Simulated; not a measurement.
# O_N (−1) in a 54-atom cell of GaN (F-43m), part 2 of 2

Wanted: the geometry of O_N at charge −1 in GaN (F-43m), and the states that it brings. We take a cell of 54 host atoms with 1 N taken out and 1 O put in.

Plane-wave PAW DFT, r2SCAN; relaxation of all atoms of a supercell at fixed charge in a uniform background; PAW set soft_1.

So far: The starting structure; Relaxing the atoms, r2SCAN.

## (3) A variation

Level of this step: plane-wave DFT; single point of a charged supercell on the structure of a r2SCAN run, settings changed; PAW set soft_1.

A result that moves with a numerical setting isn't converged in it, so settings are changed against the first run's last step.

File qm1.relax.try0/input.yaml:

```yaml
crystal:
  lattice:
    - [0.0, 6.74729083, 6.74729083]
    - [6.74729083, 0.0, 6.74729083]
    - [6.74729083, 6.74729083, 0.0]
  atoms:
    - { symbol: Ga, position: [0.000195, -0.000602, 0.000382] }
    - { symbol: "N", position: [0.083681, 0.08282, 0.083873] }
    - { symbol: Ga, position: [0.00018, -0.000699, 0.333807] }
    - { symbol: "N", position: [0.083577, 0.082743, 0.416809] }
    - { symbol: Ga, position: [0.000218, -0.000588, 0.667129] }
    - { symbol: "N", position: [0.083379, 0.082611, 0.750627] }
    - { symbol: Ga, position: [0.00013, 0.332751, 0.000396] }
    - { symbol: "N", position: [0.083557, 0.415749, 0.08382] }
    - { symbol: Ga, position: [3.0e-06, 0.332783, 0.333851] }
    - { symbol: "N", position: [0.083069, 0.416346, 0.417188] }
    - { symbol: Ga, position: [0.000403, 0.332214, 0.66716] }
    - { symbol: "N", position: [0.082928, 0.41642, 0.750553] }
    - { symbol: Ga, position: [0.00013, 0.666065, 0.000498] }
    - { symbol: "N", position: [0.083294, 0.74965, 0.083595] }
    - { symbol: Ga, position: [0.000284, 0.666225, 0.333166] }
    - { symbol: "N", position: [0.082845, 0.749476, 0.417416] }
    - { symbol: Ga, position: [0.000218, 0.666347, 0.667367] }
    - { symbol: "N", position: [0.083282, 0.749604, 0.750692] }
    - { symbol: Ga, position: [0.333592, -0.000678, 0.000391] }
    - { symbol: "N", position: [0.416539, 0.082755, 0.083836] }
    - { symbol: Ga, position: [0.333591, -0.000843, 0.333845] }
    - { symbol: "N", position: [0.417015, 0.082429, 0.417093] }
    - { symbol: Ga, position: [0.332985, -0.000273, 0.66709] }
    - { symbol: "N", position: [0.417114, 0.082262, 0.750578] }
    - { symbol: Ga, position: [0.333615, 0.332808, 0.000248] }
    - { symbol: "N", position: [0.417023, 0.416283, 0.08335] }
    - { symbol: Ga, position: [0.331388, 0.330784, 0.331557] }
    - { symbol: O, position: [0.417021, 0.416244, 0.4173] }
    - { symbol: Ga, position: [0.331408, 0.330769, 0.673748] }
    - { symbol: "N", position: [0.417349, 0.416555, 0.75032] }
    - { symbol: Ga, position: [0.332881, 0.666165, 0.000625] }
    - { symbol: "N", position: [0.416969, 0.749496, 0.083235] }
    - { symbol: Ga, position: [0.331283, 0.672617, 0.33179] }
    - { symbol: "N", position: [0.417225, 0.749265, 0.417686] }
    - { symbol: Ga, position: [0.332927, 0.666444, 0.667559] }
    - { symbol: "N", position: [0.417031, 0.749572, 0.750494] }
    - { symbol: Ga, position: [0.666868, -0.000669, 0.000481] }
    - { symbol: "N", position: [0.75046, 0.08254, 0.083541] }
    - { symbol: Ga, position: [0.666927, -0.000281, 0.333115] }
    - { symbol: "N", position: [0.750362, 0.082184, 0.417305] }
    - { symbol: Ga, position: [0.667069, -0.000412, 0.667282] }
    - { symbol: "N", position: [0.750419, 0.082495, 0.750669] }
    - { symbol: Ga, position: [0.666926, 0.332121, 0.000649] }
    - { symbol: "N", position: [0.750293, 0.416196, 0.083237] }
    - { symbol: Ga, position: [0.673451, 0.330595, 0.331722] }
    - { symbol: "N", position: [0.7501, 0.416449, 0.417641] }
    - { symbol: Ga, position: [0.667245, 0.332137, 0.66751] }
    - { symbol: "N", position: [0.750278, 0.416295, 0.750501] }
    - { symbol: Ga, position: [0.666976, 0.666215, 0.000589] }
    - { symbol: "N", position: [0.75032, 0.749512, 0.083637] }
    - { symbol: Ga, position: [0.667177, 0.666403, 0.333305] }
    - { symbol: "N", position: [0.75017, 0.749572, 0.417323] }
    - { symbol: Ga, position: [0.666845, 0.666101, 0.66714] }
    - { symbol: "N", position: [0.75007, 0.749408, 0.750418] }
  host:
    repeats: [3, 3, 3]
    atoms:
      - { symbol: Ga, position: [0.0, 0.0, 0.0] }
      - { symbol: "N", position: [0.25, 0.25, 0.25] }
total_charge: -1
basis:
  ecutwfc: "51.4 Ry"
  xc_grid: 3
hamiltonian:
  xc: r2scan
  pseudopotentials: { kind: paw, paw: { folder: soft_1 } }
kpoints:
  mp_grid: { grid: [2, 2, 2], shift: [0.5, 0.5, 0.5] }
scf:
  occupations: { method: fixed }
  max_iter: 100
output:
  forces: true
  charged_corrections:
    epsilon: 6.0
    static_epsilon: 10.56
    defect_position: [0.416667, 0.416667, 0.416667]
  eigenvalues: true
```

Command:

```sh
dft run input.yaml --threads 8 --pin off --max-ram 18841MiB --backend cpu --events-out ev --progress --plain --runs-dir out
```

Numbers of over 12 decimals in the logs are rounded to 6 here.

What it wrote:

```text
[...]
Crystal: 54 atoms, lattice volume = 614.353 Å³
Basis set: ecut = 699.332627 eV, 25821 PW (Γ), exchange–correlation on 270×270×270 points (27 copies of the dense FFT grid, shifted against one another)
Bands: 298, of which v1, the nominal top of the filled ones, is band 244 counted from 1 (243 counted from 0)
Symmetry: 1 space group operations
[...]
k-points: 4 of 8 (time reversal used)
[...]
SCF iter   1: F=—  HF=-112944.666598 eV  |F-HF|=—  |Δ(HF+E_count)|=         —  Δρ=1.13e-1  dr2=7.39e1  dr2_τ=7.92e0  ethr=3.10e-3  ⟨swp⟩=4.0  Hψ=3394  notcnv=0  defer=188
[...]
SCF iter   3: F=—  HF=-112931.037495 eV  |F-HF|=—  |Δ(HF+E_count)|=   9.81e-1  Δρ=2.04e-2  dr2=1.83e0  dr2_τ=1.44e-1  ethr=1.88e-3  ⟨swp⟩=2.0  Hψ=1992  notcnv=0  defer=142
automatic band count: iteration 3 solves 283 bands in place of 298: the levels show a gap, and the empty bands left out lie too high to hold charge; the band table lists the bands solved (type scf.n_extra_bands for more)
SCF iter   4: F=—  HF=-112931.009291 eV  |F-HF|=—  |Δ(HF+E_count)|=   2.82e-2  Δρ=6.92e-3  dr2=2.72e-1  dr2_τ=3.60e-2  ethr=3.76e-4  ⟨swp⟩=3.0  Hψ=1993  notcnv=0  defer=148
[...]
SCF iter  11: F=-112931.003931 eV  HF=-112931.003931 eV  |F-HF|=2.65e-8  |Δ(HF+E_count)|=   2.57e-7  Δρ=2.43e-6  dr2=2.62e-8  dr2_τ=2.52e-9  ethr=2.05e-11  ⟨swp⟩=12.0  Hψ=5855  notcnv=0
SCF 1 converged in 11 iterations: F = -112931.003931 eV  dr2 = 2.62e-8
[...]
SCF converged after 11 iterations
Free energy (F): -112931.003931 eV
[...]
Internal energy: -112931.003931 eV  (E = F + TS)
E sigma→0 (E₀):  -112931.003931 eV
Fermi energy:    13.014994 eV
[...]
--- Forces (eV/Å), atoms counted from 1 ---
  atom   1  Ga    -0.00115954     0.00001354     0.00072849
  atom   2  N      0.00197332    -0.00189743    -0.00161619
  [... 7 atoms left out ...]
  atom  10  N      0.00182846     0.00834196    -0.00449172
  [... 5 atoms left out ...]
  atom  16  N     -0.00123725     0.00151995     0.00883805
  [... 9 atoms left out ...]
  atom  26  N     -0.00696070    -0.00552888     0.00229392
  atom  27  Ga    -0.00068205     0.00579573    -0.01332122
  atom  28  O      0.00197233     0.00306722     0.00089259
  atom  29  Ga    -0.01117304    -0.00592503    -0.01245365
  [... 2 atoms left out ...]
  atom  32  N      0.00706253     0.01347030     0.00025773
  atom  33  Ga    -0.00380712    -0.00189740     0.01070240
  atom  34  N     -0.01006660    -0.01443433     0.00143968
  [... 10 atoms left out ...]
  atom  45  Ga    -0.00124089    -0.00435284     0.00389463
  [... 9 atoms left out ...]
  max |Σ_I F_I| component: 3.03e-4 eV/Å
--- Charged-cell corrections in eV (Makov–Payne, q = -1.000 e, ε = 6.000 of the electrons, 10.560 with the ions) ---
[...]
E_corr1          = +0.407697  (monopole, q²α_M/2εL)
  F Makov-Payne    = n/a  (the rows are of the electrons' constant alone; dft place-levels tells what screens the charge)
[...]
--- Band table (eV) ---
[...]
[... further k-points left out ...]
```

Elapsed: 76 s, on 8 threads of Arm Neoverse V2, shared host; peak memory 7.4 GiB; 9.9 min of CPU time.

In the SCF lines HF is the Harris–Foulkes energy and dr2 the Hartree energy of the density residual, in eV; the loop may stop once dr2 is under the threshold and the program's other checks hold. Hψ counts applications of the Hamiltonian.

The change under test: basis.xc_grid = 3 (was 2) and basis.ecutwfc = "51.4 Ry" (was 500). Keys that steer the run, such as step limits, occupations and the start, can differ too, as the input shows.

The energy moves by -0.093 eV against the sound run on this structure.

## (4) Summary of results

```
charge                                                                 : −1
total moment                                                           : none, the run has no spin polarisation
energy gained in the first finished relaxation of this state as set up : 1.36 eV, from the randomly displaced start
largest displacement from the ideal sites                              : 0.05 Å
neighbours of O28                                                      : Ga 2.00, Ga 2.00, Ga 2.00, Ga 2.00, N 3.18, N 3.18, N 3.18, N 3.18, N 3.18, N 3.18, N 3.18, N 3.18, N 3.18, N 3.19 Å
move of O28 off its site                                               : 0.00 Å
```

What this shows: At charge −1 the cell relaxes by 1.36 eV from its start (a figure that depends in part on that start) in its first finished relaxation; after the last one (r2SCAN) atoms stand up to 0.05 Å from the ideal sites. The energy fell by 1.359 eV from the randomly displaced start; against the sites as typed, Ga29 ends farthest off, by 0.05 Å, once the mean shift is taken out. The character of the states at the filling edge was not obtained, because no run with that analysis finished for this charge. Limits: r2SCAN makes the gap too small and tends to spread out bound carriers.

[Logs are printed without paths, hosts, clocks, repeated set-up lines and the standing remarks that a program may print on its own settings, such as how far it seeks lower states.]

[Hosts, paths, dates, database ids (printed as entryN), source tags and the programs' standing remarks are cut or masked in the printed files.]

[A defect's name tells the site on which it was built; relaxed atoms can leave that site.]

[For some hosts the program warned that the k-mesh of the response run may be too coarse for force constants and the static dielectric constant; such warnings are not shown here.]
